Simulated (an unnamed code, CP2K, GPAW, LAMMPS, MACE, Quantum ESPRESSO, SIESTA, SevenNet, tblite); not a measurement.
# Glassy 83P2O5-8BaO-8K2O (mol %) (75 atoms) in SIESTA, part 2 of 2

How do the settings of SIESTA change the result for glassy 83P2O5-8BaO-8K2O (mol %) (75 atoms)? A plane-wave run serves as the yardstick.

Program: SIESTA 5.4.2; the method stands at each step. Banners, paths, timers and routine set-up lines are dropped from the logs unmarked, and long logs keep their key lines alone; longer cuts are marked. The potentials were converted by us to PSML.

So far. Step 2 (PBE, DZP, shift 0.01 Ry, mesh 500 Ry): Forces lie 18 % from the reference's. Step 3 (PBE, SZP, shift 0.01 Ry, mesh 500 Ry): Against the first run (18 %), the force difference from the reference is 55 %, with 672 basis functions against 963: the smaller basis costs accuracy.

## 4. PBE, DZP, shift 0.01 Ry, mesh 100 Ry

Method: Kohn-Sham DFT, PBE, PseudoDojo 0.4.1 norm-conserving pseudopotentials (converted to PSML), numerical atomic orbitals (DZP), diagonalisation.

input.fdf

```
SystemLabel cell
NumberOfAtoms 75
NumberOfSpecies 4
%block ChemicalSpeciesLabel
  1 15 P
  2 56 Ba
  3 19 K
  4 8 O
%endblock ChemicalSpeciesLabel
LatticeConstant 1.0 Ang
%block LatticeVectors
  10.13964 0.00000 0.00000
  0.00000 10.13964 0.00000
  0.00000 0.00000 10.13964
%endblock LatticeVectors
PAO.BasisSize DZP
PAO.EnergyShift 0.01 Ry
XC.Functional GGA
XC.Authors PBE
MeshCutoff 100 Ry
%block kgrid_Monkhorst_Pack
  1 0 0 0.0
  0 1 0 0.0
  0 0 1 0.0
%endblock kgrid_Monkhorst_Pack
SolutionMethod diagon
OccupationFunction FD
ElectronicTemperature 580 K
SCF.Mixer.Method Pulay
SCF.Mixer.Weight 0.15
SCF.Mixer.History 8
SCF.Mix Hamiltonian
MaxSCFIterations 300
SCF.DM.Tolerance 1e-04
SCF.H.Tolerance 1.0e-3 eV
WriteForces T
Write.HirshfeldPop T
Write.VoronoiPop T
Write.DM F
Write.H F
XML.Write F
AtomicCoordinatesFormat Fractional
%block AtomicCoordinatesAndAtomicSpecies
[... 75 atom lines left out: the same atoms as in the first run ...]
%endblock AtomicCoordinatesAndAtomicSpecies
```

The run is started by

```
$ OMP_NUM_THREADS=1 siesta < input.fdf > output.txt
```

Output:

```text
Version         : 5.4.2
reinit: System Name:
reinit: System Label: cell
initatom: Reading input for the pseudopotentials and atomic orbitals ----------
Species number:   1 Atomic number:   15 Label: P
Species number:   2 Atomic number:   56 Label: Ba
Species number:   3 Atomic number:   19 Label: K
Species number:   4 Atomic number:    8 Label: O
Ground state valence configuration (from tables):   3s02  3p03  3d00  4f00
Ground state valence configuration (from tables):   6s02  6p00  5d00  4f00
Ground state valence configuration (from tables):   4s01  4p00  3d00  4f00
Ground state valence configuration (from tables):   2s02  2p04  3d00  4f00
---- Processing specs for species: P
GGA--PBE XC_GGA_X_PBE--XC_GGA_C_PBE pb
---- Processing specs for species: Ba
[... lines left out ...]
Total number of electrons:   440.000000
[... lines left out ...]
stepf: Fermi-Dirac step function
        iscf     Eharris(eV)        E_KS(eV)     FreeEng(eV)     dDmax    Ef(eV) dHmax(eV)
[... lines left out ...]
SCF Convergence by DM+H criterion
[... lines left out ...]
SCF cycle converged after 28 iterations
[... lines left out ...]
   Max    6.754606
[... lines left out ...]
   Max    6.754606    constrained
Stress tensor Voigt[x,y,z,yz,xz,xy] (kbar):      -28.23      -48.47      -90.64        0.30        7.86        7.61
[... lines left out ...]
siesta: Etot    =    -29542.833326
siesta: FreeEng =    -29542.917533
siesta: Final energy (eV):
siesta:  Band Struct. =   -6679.185191
siesta:       Kinetic =   18366.027720
siesta:       Hartree =   12060.694124
siesta:         Exch. =   -7141.217799
siesta:         Corr. =    -535.181020
siesta:   Exch.-corr. =   -7676.398819
siesta:  Ion-electron =  -40726.121078
siesta:       Ion-ion =  -11567.035273
siesta:         Total =  -29542.833326
siesta:         Fermi =      -3.894332
siesta: Stress tensor (static) (eV/Ang**3):
siesta:    -0.017620    0.004753    0.004906
siesta:     0.004753   -0.030255    0.000190
siesta:     0.004906    0.000190   -0.056574
siesta: Cell volume =       1042.479703 Ang**3
siesta: Pressure (static):
siesta:                Solid            Molecule  Units
siesta:           0.00037920          0.00060982  Ry/Bohr**3
siesta:           0.03481637          0.05599135  eV/Ang**3
siesta:          55.78197761         89.70804064  kBar
    Orbital volume contribution        =          25.847327 eV
    (Free)E + p_basis*V_orbitals       =      -29517.070205 eV
    (Free)Eharris+ p_basis*V_orbitals  =      -29517.070204 eV
Hirshfeld Atomic Populations:
Atom #   charge [q] valence [e]  Species
     1     0.404074    4.595926  P
     2     0.361514    4.638486  P
     3     0.501864    4.498136  P
[...]
21     0.624914    9.375086  Ba
    22     0.399302    8.600698  K
    23     0.250877    8.749123  K
    24    -0.348461    6.348461  O
    25    -0.162669    6.162669  O
    26    -0.152744    6.152744  O
[...]
--------------------
 Total     0.000029
Voronoi Atomic Populations:
Atom #   charge [q] valence [e]  Species
[...]
19     0.500597    4.499403  P
    20     0.608746    4.391254  P
    21     0.399794    9.600206  Ba
    22     0.343050    8.656950  K
    23     0.223956    8.776044  K
[...]
74    -0.327481    6.327481  O
    75    -0.445245    6.445245  O
--------------------
 Total     0.000002
```

Numbers from this run, and their distance from the reference:

```yaml
r_m_s_force_component: 1.66 eV/Å
r_m_s_difference_of_force_components: 272.2 meV/Å
longest_difference_of_force_vectors: 771.1 meV/Å
force_difference_over_r_m_s_force: 17.77 %
slope_of_forces_against_the_reference_s: 1.071
correlation_of_force_components: 0.9887
pressure: 5.578 GPa
pressure_difference: 2.523 GPa
energy_less_the_same_level_run_s: 5.659 meV/atom
r_m_s_force_difference_from_the_same_level_run: 24.56 meV/Å
```

This is a coarse setting, run to see what it loses.

Against the first run (18 %), the force difference from the reference is 18 %: the change moves forces by 25 meV/Å r.m.s., so most of the difference comes from elsewhere.

## 5. All runs compared

Differences are against the plane-wave reference, forces as r.m.s. over components; share is that over the reference's r.m.s. force, slope the least-squares factor from reference forces to these. Total energies of different programs have different zeros and aren't compared.

```csv
run,"Δ force, r.m.s. (meV/Å)",share (%),slope,Δ pressure (GPa)
reference,-,-,-,-
"SIESTA PBE, DZP, shift 0.01 Ry, mesh 500 Ry",269,17.5,1.071,2.42
"SIESTA PBE, SZP, shift 0.01 Ry, mesh 500 Ry (coarse)",835,54.5,1.258,12.4
"SIESTA PBE, DZP, shift 0.01 Ry, mesh 100 Ry (coarse)",272,17.8,1.071,2.52
```

Rows marked coarse were listed beforehand as settings not expected to be converged; some can still land near the reference.

Within one program, basis, potentials and functional, energies share a zero. Each run against its twin at the usual cutoff or grid and solver:

```csv
run,twin,Δ energy (meV/atom),"Δ force, r.m.s. (meV/Å)"
"SIESTA PBE, DZP, shift 0.01 Ry, mesh 100 Ry","DZP, shift 0.01 Ry, mesh 500 Ry",5.66,24.6
```

## 6. What came out

| Property | Result |
| --- | --- |
| nearest in forces | a tie at 18 % of 2 runs: SIESTA PBE, DZP, shift 0.01 Ry, mesh 500 Ry; SIESTA PBE, DZP, shift 0.01 Ry, mesh 100 Ry (coarse) |

In words: The PBE run in local orbitals, coarse settings apart, differs by 18 % (SIESTA PBE, DZP, shift 0.01 Ry, mesh 500 Ry); basis, grid and potentials can all enter. Runs with settings chosen to be coarse differ by 18 % (SIESTA PBE, DZP, shift 0.01 Ry, mesh 100 Ry) to 55 % (SIESTA PBE, SZP, shift 0.01 Ry, mesh 500 Ry), their programs' other errors included. Of the electronic-structure runs, SIESTA PBE, DZP, shift 0.01 Ry, mesh 500 Ry is among the nearest, at 18 %; its pressure misses by +2.4 GPa. In pressure, SIESTA PBE, SZP, shift 0.01 Ry, mesh 500 Ry misses by +12.4 GPa, at the same functional. The reference's pressure holds the uncorrected Pulay stress of its 60 Ry basis, so small pressure differences, and their order, may be the reference's own error. In our tests on small cells the SSSP efficiency potentials stood apart from two norm-conserving sets, for C–F bonds most and for P–O bonds less, so differences between them and other runs here needn't be the other run's error. The quench rate of 20 K/ps is many orders above laboratory rates, so the cell is likely richer in defects and strain than a real sample. The network of bonds at the start is that of the classical potential that made the cell, and needn't be the one that DFT or experiment would give. The reference's stress is far from hydrostatic: its diagonal is 0.6, 2.3, 6.3 GPa, compression counted positive. The electronic-structure runs sample only Γ, in a cell whose shortest periodic width is 10 Å. Spin–orbit coupling is left out, which matters for the levels of the heavy elements.

[Also dropped from logs without a mark: logging warnings of Python, and SIESTA's first energy breakdown and zero terms.]

[Logs are printed without paths, hosts, clocks, repeated set-up lines and the standing remarks that a program may print on its own settings, such as how far it seeks lower states.]

[Hosts, paths, dates, database ids (printed as entryN), source tags and the programs' standing remarks are cut or masked in the printed files.]

[This study's Quantum ESPRESSO runs used version 7.5.]
